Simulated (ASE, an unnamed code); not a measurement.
# Settings and their price: MgTl(100)/C(111) interface (92 atoms)

The cell holds 92 atoms: 10 Mg, 10 Tl and 72 C. Its edges and angles: a = 13.214 Å, b = 5.088 Å, c = 14.195 Å, α = 90.0°, β = 90.0°, γ = 101.1°. It derives from MgTl and C. CsCl-type MgTl(100), 2 repeat layers, 5 surface cells, strained +1.01 and -0.84 %; diamond-structure C(111), 3 layers, 12 cells, -0.99 and +0.85 %; outer planes 2.08 Å apart and 2.04 Å at the second interface of the periodic stack; not relaxed, displaced by a Gaussian of 0.02 Å. Regions: MgTl, 20 atoms (10 Mg and 10 Tl); C, 72 atoms (72 C).

Geometry: as built.

Reference run: Kohn-Sham DFT, PBE, PAW (set soft_2), plane waves (unnamed code), cutoff 420 eV, k-mesh 1×3×1, fermi-dirac smearing of 0.025 eV.

- r.m.s. force component: 1.236 eV/Å
- pressure: -0.2185 GPa
- spacing of highest filled and lowest empty level: 0.0332 eV
- SCF cycles: 13
- time: 58 s on 4 threads of Arm Neoverse V2, shared host

Variants, in no order:
A. functional PBEsol
B. cutoff 600 eV
C. support functions low
D. Γ point alone

**Question.** Rank the variants by how far their forces lie from the reference's, least first.

B, C, A, D.

```tsv
variant	Δ force, r.m.s. (meV/Å)	share of r.m.s. force (%)
B. cutoff 600 eV	0.831	0.0672
C. support functions low	1.44	0.116
A. functional PBEsol	44.4	3.59
D. Γ point alone	213	17.2
```

The cell is under 6 Å thick along one periodic direction, so every atom has periodic images of itself close by, which move with it and show among its neighbours and in g(r).

[Logs are printed without paths, hosts, clocks, repeated set-up lines and the standing remarks that a program may print on its own settings, such as how far it seeks lower states.]

[Hosts, paths, dates, database ids (printed as entryN), source tags and the programs' standing remarks are cut or masked in the printed files.]
